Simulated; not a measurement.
# The TiGe2N4 monolayer between two gates

How does the TiGe2N4 monolayer take up charge from its gate?

Method: plane-wave DFT, PBE-D3(BJ), built-in PAW, in the first sound run; inputs show where later runs differ.

## (1) The starting structure

The cell holds 7 atoms: 4 N, 2 Ge and 1 Ti. Its edges and angles: a = 3.020 Å, b = 3.020 Å, c = 45.602 Å, α = 90.0°, β = 90.0°, γ = 120.0°. Vacuum lies along c.

Coordinates:

```xyz
7
Lattice="3.0200 0.0000 0.0000 -1.5100 2.6154 0.0000 0.0000 0.0000 45.6024" Properties=species:S:1:pos:R:3
N     0.0000    0.0000   19.1500
Ge    0.0000    1.7436   19.7378
N     0.0000    1.7436   21.5778
Ti    0.0000    0.0000   22.8012
N     0.0000    1.7436   24.0246
Ge    0.0000    1.7436   25.8646
N     0.0000    0.0000   26.4524
```

## (2) Relaxation

The starting cell is a guess, so the in-plane lattice and the atoms are relaxed first, with the slab cut off from its images along the normal.

Contents of input.yaml:

```yaml
crystal:
  lattice:
    - [3.02, 0.0, 0.0]
    - [-1.51, 2.6153967194, 0.0]
    - [0.0, 0.0, 45.6023765639]
  atoms:
    - { symbol: "N", position: [0.0, 0.0, 0.4199342544] }
    - { symbol: Ge, position: [0.3333333333, 0.6666666667, 0.4328231468] }
    - { symbol: "N", position: [0.3333333333, 0.6666666667, 0.4731719211] }
    - { symbol: Ti, position: [0.0, 0.0, 0.5] }
    - { symbol: "N", position: [0.3333333333, 0.6666666667, 0.5268280789] }
    - { symbol: Ge, position: [0.3333333333, 0.6666666667, 0.5671768532] }
    - { symbol: "N", position: [0.0, 0.0, 0.5800657456] }
  periodic: [true, true, false]
kpoints:
  mp_grid: { grid: [12, 12, 1] }
hamiltonian:
  xc: pbe
  dispersion: d3bj
scf:
  occupations: { method: fermi_dirac, width: 0.05 }
  convergence: { dr2_threshold: 1.0e-09 }
relax:
  f_tol: 0.004
  max_steps: 90
  cell: {}
output:
  write_potential: true
  write_density: true
  volumetric_format: npy
```

On the command line:

```sh
$ dft run input.yaml --threads 4 --pin off --max-ram 16384MiB --backend cpu --events-out ev --progress --plain --runs-dir out
```

Numbers of over 12 decimals in the logs are rounded to 6 here.

The program printed:

```text
Warning: relax.cell: scf.convergence.dr2_threshold = 1e-9 eV is looser than the 2.33822619111e-10 eV advised for a relaxation that steers and ends on the stress (1e-10 eV for each atom of the cell: 7, times the square of relax.cell.stress_2d_tol = 0.05 N/m over 17.3 Å (the atoms' height at the walk's start and 5 Å past either face), 2.890e-2 GPa, over a crystal's default 0.05). What an SCF threshold leaves in a stress goes as its square root, and in the free energy as the threshold itself, and one threshold admits the most on a small cell: [figures from the program's tests cut] Set scf.convergence.dr2_threshold to 2.33822619111e-10 eV or tighter. [rest of the remark cut]
Engine: dft, aarch64-unknown-linux-gnu
Pseudopotentials: kind: paw
Pseudopotential: N, paw, valence charge 5, recommended cutoff 420 eV (normal), N.paw
Pseudopotential: Ge, paw, valence charge 14, recommended cutoff 420 eV (normal), Ge.paw
Pseudopotential: Ti, paw, valence charge 12, recommended cutoff 420 eV (normal), Ti.paw
Functional definition: PBE
  parameter kappa = 0.804
  parameter beta = 0.066725
  exchange = pbe_x(kappa = kappa, mu = beta*pi^2/3)
  correlation = pbe_c(beta = beta)
Crystal: 7 atoms, lattice volume = 360.190 Å³
Basis set: ecut = 420 eV, 6909 PW (Γ), exchange–correlation on 48×48×640 points (8 copies of the dense FFT grid, shifted against one another)
Bands: 37, of which v1, the nominal top of the filled ones, is band 30 counted from 1 (29 counted from 0)
Symmetry: 12 space group operations
Space group: P-6m2 (ITA 187), of the structure as read, at distance tolerance 7.1e-5 Å
k-points: 19 of 144 (time reversal used)
Non-local potential: N, projectors of the file, l = 0: 2, l = 1: 2, l = 2: 1
Non-local potential: Ge, projectors of the file, l = 0: 2, l = 1: 2, l = 2: 3, l = 3: 1
Non-local potential: Ti, projectors of the file, l = 0: 3, l = 1: 2, l = 2: 3, l = 3: 1
PAW form: soft (Blöchl's): semilocal exchange-correlation on the pseudo side does not see the compensation charge
PAW one-centre angular grid: N, 110 points (default); XC on 64 Gauss nodes
PAW one-centre angular grid: Ge, 590 points (default); XC on 64 Gauss nodes
PAW one-centre angular grid: Ti, 590 points (default); XC on 64 Gauss nodes
Initial density: superposition of atomic densities (neutral atoms: chi_scale 0, normalization atom), corrected by the library's trained network
Initial wavefunctions: pseudopotential atomic-orbital guess
Functional: x = pbe(κ = 0.804, μ = 0.219515), c = pbe(β = 0.066725)
SCF iter   1: F=—  HF=-12629.600515 eV  |F-HF|=—  |Δ(HF+E_count)|=         —  Δρ=2.39e-3  dr2=5.10e-2  ethr=1.77e-3  ⟨swp⟩=10.8  Hψ=4202  notcnv=0  defer=18
preconditioner: auto → Resta (q_TF=auto, 2.024 Å⁻¹)  ε∞=1.7  [insulator: Δε(μ)=1.449 eV  Ē_g=17.215 eV  σ=0.050 eV  W_gap=1.00  n_scr=28 (ndim 8)  ℏωp=14.1 eV  f_vac=0.767  D(μ)=0.00/eV (n_scr^D=0)  ε∞_Penn≈1.7  vacuum switching on, ρ_ref=2.1e-2 e/Å³]
SCF iter   2: F=—  HF=-12629.605148 eV  |F-HF|=—  |Δ(HF+E_count)|=   4.63e-3  Δρ=3.76e-3  dr2=9.80e-2  ethr=8.50e-5  ⟨swp⟩=3.8  Hψ=1767  notcnv=0  defer=35
SCF iter   3: F=—  HF=-12629.595276 eV  |F-HF|=—  |Δ(HF+E_count)|=   9.87e-3  Δρ=1.38e-3  dr2=1.10e-2  ethr=8.50e-5  ⟨swp⟩=2.9  Hψ=1106  notcnv=0  defer=35
SCF iter   4: F=—  HF=-12629.595938 eV  |F-HF|=—  |Δ(HF+E_count)|=   6.62e-4  Δρ=5.97e-4  dr2=2.05e-3  ethr=1.84e-5  ⟨swp⟩=2.9  Hψ=1149  notcnv=0  defer=35
SCF iter   5: F=—  HF=-12629.595818 eV  |F-HF|=—  |Δ(HF+E_count)|=   1.20e-4  Δρ=1.50e-4  dr2=4.56e-5  ethr=3.42e-6  ⟨swp⟩=3.2  Hψ=1168  notcnv=0  defer=35
SCF iter   6: F=—  HF=-12629.595798 eV  |F-HF|=—  |Δ(HF+E_count)|=   2.01e-5  Δρ=5.82e-5  dr2=5.78e-6  ethr=7.60e-8  ⟨swp⟩=3.2  Hψ=1503  notcnv=0  defer=35
SCF iter   7: F=—  HF=-12629.595804 eV  |F-HF|=—  |Δ(HF+E_count)|=   5.92e-6  Δρ=9.65e-6  dr2=2.53e-7  ethr=9.64e-9  ⟨swp⟩=3.0  Hψ=1421  notcnv=0  defer=35
SCF iter   8: F=—  HF=-12629.595859 eV  |F-HF|=—  |Δ(HF+E_count)|=   5.54e-5  Δρ=3.86e-6  dr2=4.41e-8  ethr=4.21e-10  ⟨swp⟩=3.4  Hψ=1591  notcnv=0  defer=35
SCF iter   9: F=—  HF=-12629.595859 eV  |F-HF|=—  |Δ(HF+E_count)|=   1.17e-7  Δρ=1.05e-6  dr2=2.80e-9  ethr=7.36e-11  ⟨swp⟩=3.7  Hψ=1481  notcnv=0  defer=35
SCF iter  10: F=-12629.595859 eV  HF=-12629.595859 eV  |F-HF|=1.31e-10  |Δ(HF+E_count)|=   2.23e-8  Δρ=3.25e-7  dr2=2.20e-10  ethr=1.67e-12  ⟨swp⟩=11.8  Hψ=5368  notcnv=0
SCF 1 converged in 10 iterations: F = -12629.595859 eV  dr2 = 2.20e-10
  greatest PAW one-centre occupation: 0.999 electrons in one spin orbital (limit 2), on the Ti atom at site 3 (counted from 0), in its partial waves of l = 0
relax step   1: F+E_penalty+E_count = -12629.59585937 eV  Δ(F+E_penalty+E_count) = +0.000e0 eV  max|allowed force component| = 2.146e0 eV/Å  Δτ_max = 0.0000 Å  P = +3.212 N/m  Ω = 360.190 Å³  fix = [c, alpha, beta]  reactions: c +0.000 N/m  (10 SCF iters, accepted)
Crystal: 7 atoms, lattice volume = 366.973 Å³
Basis set: ecut = 420 eV, 7101 PW (Γ), exchange–correlation on 48×48×640 points (8 copies of the dense FFT grid, shifted against one another)
Initial density: handed on by an earlier stage of this run
Initial wavefunctions: those handed on with the density
iter 1 solved again at ethr=5.66e-4 eV; its pass at ethr=3.10e-3 eV (dr2=3.40e-1 eV) is discarded
SCF iter   1: F=—  HF=-12629.785830 eV  |F-HF|=—  |Δ(HF+E_count)|=         —  Δρ=1.01e-2  dr2=3.36e-1  ethr=5.66e-4  ⟨swp⟩=2.5  Hψ=4781  notcnv=0
preconditioner: auto → Resta (q_TF=auto, 2.017 Å⁻¹)  ε∞=1.7  [insulator: Δε(μ)=1.083 eV  Ē_g=17.090 eV  σ=0.050 eV  W_gap=1.00  n_scr=28 (ndim 8)  ℏωp=14.0 eV  f_vac=0.775  D(μ)=0.00/eV (n_scr^D=0)  ε∞_Penn≈1.7  vacuum switching on, ρ_ref=2.1e-2 e/Å³]
SCF iter   2: F=—  HF=-12629.765819 eV  |F-HF|=—  |Δ(HF+E_count)|=   2.00e-2  Δρ=7.43e-3  dr2=3.24e-1  ethr=5.60e-4  ⟨swp⟩=4.5  Hψ=1390  notcnv=0
SCF iter   3: F=—  HF=-12629.721788 eV  |F-HF|=—  |Δ(HF+E_count)|=   4.40e-2  Δρ=4.16e-3  dr2=5.13e-2  ethr=5.40e-4  ⟨swp⟩=3.6  Hψ=1184  notcnv=0  defer=32
SCF iter   4: F=—  HF=-12629.717548 eV  |F-HF|=—  |Δ(HF+E_count)|=   4.24e-3  Δρ=1.68e-3  dr2=8.67e-3  ethr=8.55e-5  ⟨swp⟩=2.4  Hψ=1108  notcnv=0  defer=32
SCF iter   5: F=—  HF=-12629.717324 eV  |F-HF|=—  |Δ(HF+E_count)|=   2.24e-4  Δρ=3.42e-4  dr2=5.24e-4  ethr=1.45e-5  ⟨swp⟩=2.7  Hψ=1299  notcnv=0  defer=32
SCF iter   6: F=—  HF=-12629.717323 eV  |F-HF|=—  |Δ(HF+E_count)|=   1.53e-6  Δρ=1.97e-4  dr2=1.45e-4  ethr=8.73e-7  ⟨swp⟩=3.1  Hψ=1161  notcnv=0  defer=32
SCF iter   7: F=—  HF=-12629.717303 eV  |F-HF|=—  |Δ(HF+E_count)|=   2.00e-5  Δρ=4.82e-5  dr2=6.66e-6  ethr=2.41e-7  ⟨swp⟩=2.9  Hψ=1144  notcnv=0  defer=32
[...]
SCF 3 converged in 10 iterations: F = -12629.763722 eV  dr2 = 3.60e-10
relax step   3: F+E_penalty+E_count = -12629.76372164 eV  Δ(F+E_penalty+E_count) = -4.630e-2 eV  max|allowed force component| = 1.467e-1 eV/Å  Δτ_max = 0.0713 Å  P = +0.544 N/m  Ω = 363.860 Å³  energy of the carried Pulay correction = -2.359e-3 eV  fix = [c, alpha, beta]  reactions: c +0.000 N/m  (10 SCF iters, accepted)
[...]
relax step   4: F+E_penalty+E_count = -12629.76573251 eV  Δ(F+E_penalty+E_count) = -2.011e-3 eV  max|allowed force component| = 2.922e-2 eV/Å  Δτ_max = 0.0124 Å  P = +0.286 N/m  Ω = 363.893 Å³  energy of the carried Pulay correction = -2.380e-3 eV  fix = [c, alpha, beta]  reactions: c +0.000 N/m  (10 SCF iters, accepted)
[...]
relax step   5: F+E_penalty+E_count = -12629.76571114 eV  Δ(F+E_penalty+E_count) = +2.137e-5 eV  max|allowed force component| = 1.156e-2 eV/Å  Δτ_max = 0.0023 Å  P = +0.023 N/m  Ω = 364.129 Å³  energy of the carried Pulay correction = -2.531e-3 eV  fix = [c, alpha, beta]  reactions: c +0.000 N/m  (8 SCF iters, accepted)
[...]
relax step   6: F+E_penalty+E_count = -12629.76568130 eV  Δ(F+E_penalty+E_count) = +2.984e-5 eV  max|allowed force component| = 3.775e-4 eV/Å  Δτ_max = 0.0004 Å  P = -0.004 N/m  Ω = 364.185 Å³  energy of the carried Pulay correction = -2.567e-3 eV  fix = [c, alpha, beta]  reactions: c -0.000 N/m  (7 SCF iters, accepted)
[...]
relax step   7: F+E_penalty+E_count = -12629.76845619 eV  Δ(F+E_penalty+E_count) = -2.775e-3 eV  max|allowed force component| = 5.165e-4 eV/Å  Δτ_max = 0.0000 Å  P = +0.066 N/m  Ω = 364.185 Å³  fix = [c, alpha, beta]  reactions: c +0.000 N/m  stress off target by 6.58e-2 N/m on what of the cell is left free  SCF on the basis re-selected at this cell (its energy is not comparable with the rows above)  (7 SCF iters)
[...]
relax step   8: F+E_penalty+E_count = -12629.76840399 eV  Δ(F+E_penalty+E_count) = +5.220e-5 eV  max|allowed force component| = 6.805e-5 eV/Å  Δτ_max = 0.0001 Å  P = +0.001 N/m  Ω = 364.271 Å³  energy of the carried Pulay correction = -5.610e-5 eV  fix = [c, alpha, beta]  reactions: c +0.000 N/m  (6 SCF iters, accepted)
iter 1 solved again at ethr=5.47e-7 eV; its pass at ethr=3.10e-3 eV (dr2=3.28e-4 eV) is discarded
SCF iter   1: F=—  HF=-12629.768477 eV  |F-HF|=—  |Δ(HF+E_count)|=         —  Δρ=2.76e-6  dr2=2.35e-8  ethr=5.47e-7  ⟨swp⟩=5.3  Hψ=6848  notcnv=0
eigensolver tolerance schedule: the retry pair's looser diagonalisation over-reported the residual by 13946.53 of it (diagonalisation noise at an unbounded share of the residual, at the tolerance the schedule requests for it); recorded, not acted on — ethr = c·dr2/N_el stays at c = 1.0e-1
SCF iter   2: F=—  HF=-12629.768453 eV  |F-HF|=—  |Δ(HF+E_count)|=   2.42e-5  Δρ=3.06e-6  dr2=3.88e-8  ethr=3.92e-11  ⟨swp⟩=6.4  Hψ=2952  notcnv=0
SCF iter   3: F=—  HF=-12629.768453 eV  |F-HF|=—  |Δ(HF+E_count)|=   8.05e-9  Δρ=1.05e-6  dr2=5.66e-9  ethr=3.92e-11  ⟨swp⟩=3.0  Hψ=1270  notcnv=0
SCF iter   4: F=—  HF=-12629.768453 eV  |F-HF|=—  |Δ(HF+E_count)|=  8.19e-10  Δρ=9.43e-7  dr2=3.22e-9  ethr=9.43e-12  ⟨swp⟩=2.2  Hψ=1044  notcnv=0
SCF iter   5: F=-12629.768453 eV  HF=-12629.768453 eV  |F-HF|=3.58e-10  |Δ(HF+E_count)|=  6.26e-10  Δρ=4.55e-7  dr2=6.36e-10  ethr=1.67e-12  ⟨swp⟩=14.4  Hψ=6336  notcnv=0
SCF 9 converged in 5 iterations: F = -12629.768453 eV  dr2 = 6.36e-10
relax step   9: F+E_penalty+E_count = -12629.76845258 eV  Δ(F+E_penalty+E_count) = -4.860e-5 eV  max|allowed force component| = 6.276e-5 eV/Å  Δτ_max = 0.0000 Å  P = +0.001 N/m  Ω = 364.271 Å³  fix = [c, alpha, beta]  reactions: c +0.000 N/m  stress off target by 1.31e-3 N/m on what of the cell is left free  SCF on the basis re-selected at this cell (its energy is not comparable with the rows above)  (5 SCF iters)
basis re-selected at this cell: Δ(F+E_penalty+E_count) = -4.860e-5 eV, ΔP = +0.001 N/m vs the last step (what re-selecting the basis moved, of the pressure what is left beyond the Pulay correction that the steps carried, after the strain that the cell walked since its last selection, with what the two solves' SCF thresholds leave and, on support functions, any second-order correction that the steps lacked; it is no m [...]
WARN: The output density's exchange-correlation potential varies sharply where the density is thin. Do not read a vacuum level from v_tot or v_xc, or from such a field of the output density. On a cell that repeats whose density bears no net charge and no dipole along the vacuum's axis use v_es (v_loc + v_h of the components); under efield.dipole_correction with no amplitude use v_es + v_field, which holds any externa [...]
SCF converged after 5 iterations
Free energy (F): -12629.768453 eV
Harris-Foulkes:  -12629.768453 eV  (|F-HF|=3.58e-10)
Internal energy: -12629.768452 eV  (E = F + TS)
E sigma→0 (E₀):  -12629.768452 eV
Entropy (-TS):   -0.000001 eV (-0.000 meV/atom)
Fermi energy:    -6.254381 eV
--- Per-component energies (eV) ---
  E_band       = -1396.151508
  E_kinetic    = 1019.206296
  E_local      = -347692.949451  (includes V_loc(G=0)·N_el)
  E_nonlocal   = 1034.159923
  E_hartree    = 172842.453411
  E_xc         = -489.541195
  E_vxc        = -557.888913  (∫ρ·V_xc dr)
  E_paw        = -5602.616666  (= ΣΔE_a)
  E_vpaw       = -883.584574  (= ΣTr[D̂ρ^β])
  E_aug_tail   = 0.000873  (compensation charges beyond the density's cutoff)
  E_ewald      = 166261.161936
  E_disp       = -1.643579  (pairwise vdW)
  E_smearing   = -0.000001  (= −TS)
  E_closure    = -0.000000  (closes the sum)
  Σ components = -12629.768453   (vs F -12629.768453, Δ=0.00e0)
--- Forces (eV/Å), atoms counted from 1 ---
  atom   1  N      0.00000000    -0.00000000     0.00006276
  atom   2  Ge    -0.00000000     0.00000000     0.00003752
  atom   3  N     -0.00000000    -0.00000000    -0.00000090
  atom   4  Ti    -0.00000000    -0.00000000    -0.00000000
  atom   5  N      0.00000000    -0.00000000     0.00000090
  atom   6  Ge    -0.00000000     0.00000000    -0.00003752
  atom   7  N      0.00000000    -0.00000000    -0.00006276
  max |Σ_I F_I| component: 1.19e-15 eV/Å
--- 2D stress c σ (N/m, compression-positive) ---
        0.001310       0.000000       0.000000
        0.000000       0.001310      -0.000000
        0.000000      -0.000000       0.000000
  P = ½ c Tr σ = 0.0013 N/m
--- Band table (eV; the first three rows and the last of 19) ---
  k-point 0: bands = [... 26 lower, -8.3988, -7.4546, -7.4546, -7.0585, -5.0019, -3.4825, -3.3256, -2.7871, ... 3 higher]
  k-point 1: bands = [... 26 lower, -8.4673, -7.6347, -7.5607, -6.9037, -4.8007, -3.4228, -3.3248, -2.6513, ... 3 higher]
  k-point 2: bands = [... 26 lower, -8.4400, -7.9477, -7.8289, -6.9261, -4.8998, -3.3453, -3.2359, -2.6688, ... 3 higher]
  k-point 18: bands = [... 26 lower, -9.1614, -8.9026, -7.7159, -7.1586, -5.2197, -4.1065, -2.5340, -2.1173, ... 3 higher]
  the weakly bound empty levels are not read free of the cell's end (no_gap_told)
--- Relaxed structure (7 steps of the walk, 7 accepted, 2 SCFs on fresh bases) ---
  F+E_penalty+E_count = -12629.76845258 eV   max|allowed force component| = 6.276e-5 eV/Å   (the final SCF, on the basis selected at the relaxed cell)
  cell:  # Å, volume = 364.2711 Å³
    - [3.037060, 0.0, 0]
    - [-1.518530, 2.630171, 0]
    - [0, 0, 45.6023765639]
  atoms:
    - { symbol: N, position: [1.0592827993699127e-17, -5.131870481170235e-17, 0.420054] }
    - { symbol: Ge, position: [0.333333, 0.666667, 0.433722] }
    - { symbol: N, position: [0.333333, 0.666667, 0.474869] }
    - { symbol: Ti, position: [1.0573552618555012e-17, -5.135725556199065e-17, 0.5] }
    - { symbol: N, position: [0.333333, 0.666667, 0.525131] }
    - { symbol: Ge, position: [0.333333, 0.666667, 0.566278] }
    - { symbol: N, position: [1.0554277243410856e-17, -5.139580631227889e-17, 0.579946] }
```

It took 69 s on 4 threads of Arm Neoverse V1, shared host; peak memory 0.8 GiB; 4.4 min of CPU time.

Relaxation path:

| step | energy less that of the first step (eV) | largest force component (eV/Å) | volume (Å³) |
| --- | --- | --- | --- |
| 1 | 0.0000 | 2.1460 | 360.19 |
| 2 | -0.1216 | 0.3439 | 366.97 |
| 3 | -0.1679 | 0.1467 | 363.86 |
| 4 | -0.1699 | 0.0292 | 363.89 |
| 5 | -0.1699 | 0.0116 | 364.13 |
| 6 | -0.1698 | 0.0004 | 364.18 |
| 7* | -0.1726 | 0.0005 | 364.18 |
| 8 | -0.1725 | 0.0001 | 364.27 |
| 9* | -0.1726 | 0.0001 | 364.27 |

Relaxation steps marked * repeat the geometry before them on a plane-wave basis chosen anew for their cell, so energy and pressure can jump there.

The run keeps the 12 symmetry operations that it works with, so distortions that break them were not tested.

| cell as run | before | after | change |
| --- | --- | --- | --- |
| a (Å) | 3.020 | 3.037 | +0.6 % |
| b (Å) | 3.020 | 3.037 | +0.6 % |

The atoms that moved most (Å, along periodic axes as changes of fractional coordinates times the final cell, across vacuum about the mean position):

| atom | dx | dy | dz | length |
| --- | --- | --- | --- | --- |
| N3 | 0.000 | 0.000 | 0.077 | 0.077 |
| N5 | 0.000 | 0.000 | -0.077 | 0.077 |
| Ge2 | 0.000 | 0.000 | 0.041 | 0.041 |
| Ge6 | 0.000 | 0.000 | -0.041 | 0.041 |
| N1 | 0.000 | 0.000 | 0.005 | 0.005 |
| N7 | 0.000 | 0.000 | -0.005 | 0.005 |

The relaxed structure:

```cif
data_structure
_symmetry_space_group_name_H-M 'P 1'
_symmetry_Int_Tables_number 1
_cell_length_a 3.0371
_cell_length_b 3.0371
_cell_length_c 45.6024
_cell_angle_alpha 90.000
_cell_angle_beta 90.000
_cell_angle_gamma 120.000
_cell_volume 364.27
loop_
_atom_site_label
_atom_site_type_symbol
_atom_site_fract_x
_atom_site_fract_y
_atom_site_fract_z
_atom_site_occupancy
N1 N 0.00000 0.00000 0.42005 1
Ge2 Ge 0.33333 0.66667 0.43372 1
N3 N 0.33333 0.66667 0.47487 1
Ti4 Ti 0.00000 0.00000 0.50000 1
N5 N 0.33333 0.66667 0.52513 1
Ge6 Ge 0.33333 0.66667 0.56628 1
N7 N 0.00000 0.00000 0.57995 1
```

The lattice constant a goes from 3.020 to 3.037 Å.

[end of part 1 of 4]

[Logs are printed without paths, hosts, clocks, repeated set-up lines and the standing remarks that a program may print on its own settings, such as how far it seeks lower states.]

[Hosts, paths, dates, database ids (printed as entryN), source tags and the programs' standing remarks are cut or masked in the printed files.]

[Maps of the electrostatic potential energy from the program leave out the sawtooth potential of an applied field or a dipole correction, so their vacuum need not be flat; planar profiles and work functions include it.]
